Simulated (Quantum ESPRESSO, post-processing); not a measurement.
# Complex bands of CsBr (caesium chloride type) under compression and tension, part 2 of 2

Wanted: energy, gap and decay constants of CsBr (caesium chloride type) over a range of lattice constants.

Quantum ESPRESSO 7.5; plane-wave DFT, PBE, GBRV ultrasoft pseudopotentials.

So far. Step 6 (Ground state, a = 4.315 Å): The run needed 7 iterations to bring the estimated error under 1e-09 Ry.

The structure was built from a prototype and need not be the compound's stable phase.

### Step 9. Complex band structure, a = 4.445 Å (continued)

K across = (0, 0) in the cell's reciprocal vectors; values within 0.0025 1/Å of each other count once, columns are sorted by size at each energy, a dash where no further value was kept. The Im kz of the slowest decaying states by energy, zero at the highest filled level of the SCF mesh:

| energy (eV) | decay 1 (Å⁻¹) | decay 2 (Å⁻¹) | decay 3 (Å⁻¹) |
| --- | --- | --- | --- |
| -1.00 | 0.633 | 0.703 | 1.30 |
| -0.75 | 0.625 | 0.64 | 1.26 |
| -0.25 | 0.332 | 0.609 | 1.19 |
| 0.00 | 0.065 | 0.215 | 0.599 |
| 0.50 | 0.236 | 0.577 | 0.735 |
| 0.75 | 0.269 | 0.566 | 0.9 |
| 1.25 | 0.306 | 0.539 | 0.922 |
| 1.50 | 0.315 | 0.524 | 0.925 |
| 1.75 | 0.319 | 0.509 | 0.925 |
| 2.25 | 0.313 | 0.474 | 0.913 |
| 2.50 | 0.304 | 0.455 | 0.872 |
| 3.00 | 0.273 | 0.413 | 0.785 |
| 3.25 | 0.248 | 0.39 | 0.737 |
| 3.75 | 0.172 | 0.336 | 0.628 |
| 4.00 | 0.101 | 0.304 | 0.565 |
| 4.25 | 0.266 | 0.492 | 0.832 |
| 4.75 | 0.158 | 0.289 | 0.798 |
| 5.00 | 0.78 | 1.11 | 1.13 |
| 5.50 | 0.739 | 1.05 | 1.06 |
| 5.75 | 0.717 | 1.02 | 1.02 |
| 6.25 | 0.187 | 0.667 | 0.938 |
| 6.50 | 0.217 | 0.639 | 0.895 |

### Step 10. SCF with pw.x, a = 4.574 Å

a4.scf.in

```
&control
  prefix = 'a4.scf'
  outdir = './out'
  pseudo_dir = './pseudo'
  calculation = 'scf'
  tprnfor = .true.
/
&system
  ibrav = 0
  nat = 2
  ntyp = 2
  ecutwfc = 40
  ecutrho = 200
  occupations = 'fixed'
  nbnd = 12
/
&electrons
  conv_thr = 1e-09
  mixing_beta = 0.6
  electron_maxstep = 120
/
ATOMIC_SPECIES
  Cs  132.9055  cs_pbe_v1.uspp.F.UPF
  Br  79.9040  br_pbe_v1.4.uspp.F.UPF
CELL_PARAMETERS angstrom
  4.57400000000000 0.00000000000000 0.00000000000000
  0.00000000000000 4.57400000000000 0.00000000000000
  0.00000000000000 0.00000000000000 4.57400000000000
ATOMIC_POSITIONS crystal
  Cs  0.000000000000 0.000000000000 0.000000000000
  Br  0.500000000000 0.500000000000 0.500000000000
K_POINTS automatic
  6 6 6 0 0 0
```

Command:

```console
OMP_NUM_THREADS=1 mpirun -n 2 pw.x -nk 2 -in a4.scf.in > a4.scf.out
```

Elapsed: 8.7 s, on 2 MPI ranks of Intel Xeon Platinum 8259CL at 2.50GHz (Skylake/Cascade Lake), shared host; peak memory 0.24 GiB; 17 s of CPU time.

Read from the output:

```
free energy                          : -1498.9303 eV
valence top, on the run's zero       : 1.684 eV
conduction bottom, on the run's zero : 5.534 eV
gap by band count                    : 3.850 eV
```

### Step 11. Complex bands with pwcond.x, a = 4.574 Å

a4.cbs.in

```
&inputcond
  outdir = './out'
  prefixl = 'a4.scf'
  band_file = 'a4.cbs'
  ikind = 0
  ewind = 4.0
  epsproj = 1e-05
  nz1 = 7
  energy0 = 6.5
  denergy = -0.25
/
3
  0.00000000 0.00000000 1.00000000
  0.50000000 0.00000000 1.00000000
  0.50000000 0.50000000 1.00000000
31
```

Command:

```console
OMP_NUM_THREADS=1 mpirun -n 2 pwcond.x -in a4.cbs.in > a4.cbs.out
```

The job ended after 2 min (2 MPI ranks; peak memory 0.17 GiB; 4.1 min of CPU time).

This step gave:

* peak of the smallest κ at the zone centre: 0.322 Å⁻¹
* peak of the smallest κ at (1/2, 0): 0.519 Å⁻¹
* peak of the smallest κ at (1/2, 1/2): 0.384 Å⁻¹

K across = (0, 0) in the cell's reciprocal vectors; values within 0.0025 1/Å of each other count once, columns are sorted by size at each energy, a dash where no further value was kept. Table of Im kz of the slowest decaying states by energy, zero at the highest filled level of the SCF mesh:

| energy (eV) | decay 1 (Å⁻¹) | decay 2 (Å⁻¹) | decay 3 (Å⁻¹) |
| --- | --- | --- | --- |
| -1.00 | 0.066 | 0.65 | 0.756 |
| -0.75 | 0.642 | 0.697 | 1.23 |
| -0.50 | 0.606 | 0.634 | 1.19 |
| -0.25 | 0.416 | 0.624 | 1.15 |
| 0.00 | 0.083 | 0.302 | 0.614 |
| 0.25 | 0.195 | 0.603 | 0.653 |
| 0.50 | 0.248 | 0.591 | 0.883 |
| 0.75 | 0.281 | 0.579 | 0.907 |
| 1.00 | 0.301 | 0.565 | 0.92 |
| 1.25 | 0.314 | 0.551 | 0.926 |
| 1.50 | 0.321 | 0.536 | 0.929 |
| 1.75 | 0.322 | 0.52 | 0.928 |
| 2.00 | 0.318 | 0.503 | 0.924 |
| 2.25 | 0.31 | 0.486 | 0.919 |
| 2.50 | 0.296 | 0.467 | 0.879 |
| 2.75 | 0.277 | 0.447 | 0.837 |
| 3.00 | 0.252 | 0.425 | 0.792 |
| 3.25 | 0.219 | 0.402 | 0.744 |
| 3.50 | 0.172 | 0.376 | 0.693 |
| 3.75 | 0.094 | 0.348 | 0.637 |
| 4.00 | 0.316 | 0.574 | 0.84 |
| 4.25 | 0.278 | 0.502 | 0.824 |
| 4.50 | 0.232 | 0.416 | 0.806 |
| 4.75 | 0.169 | 0.303 | 0.788 |
| 5.00 | 0.043 | 0.078 | 0.768 |
| 5.25 | 0.747 | 1.04 | 1.06 |
| 5.50 | 0.724 | 1.01 | 1.02 |
| 5.75 | 0.7 | 0.979 | 2.05 |
| 6.00 | 0.156 | 0.674 | 0.938 |
| 6.25 | 0.209 | 0.646 | 0.895 |
| 6.50 | 0.058 | 0.233 | 0.615 |

### Step 12. The series side by side

Energy, gap and decay by lattice constant:

| a (Å) | energy over the lowest (eV a cell) | gap on the mesh (eV) | slowest κ at mid-gap (1/Å) | at k across | peak of κ at the zone centre (1/Å) |
| --- | --- | --- | --- | --- | --- |
| 4.056 | 0.222 | 4.63 | 0.311 | the zone centre | 0.311 |
| 4.186 | 0.068 | 4.81 | 0.313 | the zone centre | 0.314 |
| 4.315 | 0.003 | 4.45 | 0.315 | the zone centre | 0.316 |
| 4.445 | 0.000 | 4.12 | 0.317 | the zone centre | 0.319 |
| 4.574 | 0.040 | 3.85 | 0.319 | the zone centre | 0.322 |

### Step 13. By hand

Through 10 Å of barrier T ∝ exp(−2κd) is exp(−20 × 0.311) = 0.002 at a = 4.056 Å and exp(−20 × 0.319) = 0.0017 at 4.574 Å, interfaces aside.

### Step 14. Results

- lattice constant of least energy: 4.386 Å
- at a = 4.056 Å: gap, slowest decay at mid-gap: 4.63 eV, 0.311 1/Å
- at a = 4.186 Å: gap, slowest decay at mid-gap: 4.81 eV, 0.313 1/Å
- at a = 4.315 Å: gap, slowest decay at mid-gap: 4.45 eV, 0.315 1/Å
- at a = 4.445 Å: gap, slowest decay at mid-gap: 4.12 eV, 0.317 1/Å
- at a = 4.574 Å: gap, slowest decay at mid-gap: 3.85 eV, 0.319 1/Å

What this shows: At a = 4.445 Å, the point nearest the energy minimum, the gap is 4.12 eV and the slowest state decays with κ = 0.317 1/Å at mid-gap (PBE, GBRV ultrasoft). A third-order Birch-Murnaghan fit puts the least energy at a = 4.386 Å. As the lattice grows from 4.06 to 4.57 Å the gap changes direction (4.63 to 3.85 eV) and the slowest decay at mid-gap rises (0.311 to 0.319 1/Å). Of the three points across the current, the slowest decay belongs to the zone centre throughout. In a two-band model κ at mid-gap is 0.5123 √(m* E_g/4) with m* in electron masses; the values here ask for m* of 0.31 to 0.40, while κ/E_g runs from 0.065 to 0.083 1/(Å eV). κ at mid-gap is interpolated between grid points. Where the gap is indirect this mass is a fitting number, not a band mass. The structure type is imposed. Only three points across the current were solved, and the gap is that of the SCF mesh. A semilocal gap is too small, and so are decay constants deep inside it. Spin-orbit coupling is left out; depending on the atoms that carry the levels of interest, it can split and shift them by tens to hundreds of meV.

[Logs are printed without paths, hosts, clocks, repeated set-up lines and the standing remarks that a program may print on its own settings, such as how far it seeks lower states.]

[Hosts, paths, dates, database ids (printed as entryN), source tags and the programs' standing remarks are cut or masked in the printed files.]

[Maps of the electrostatic potential energy from the unnamed code leave out the sawtooth potential of an applied field or a dipole correction, so their vacuum need not be flat; planar profiles and work functions include it.]
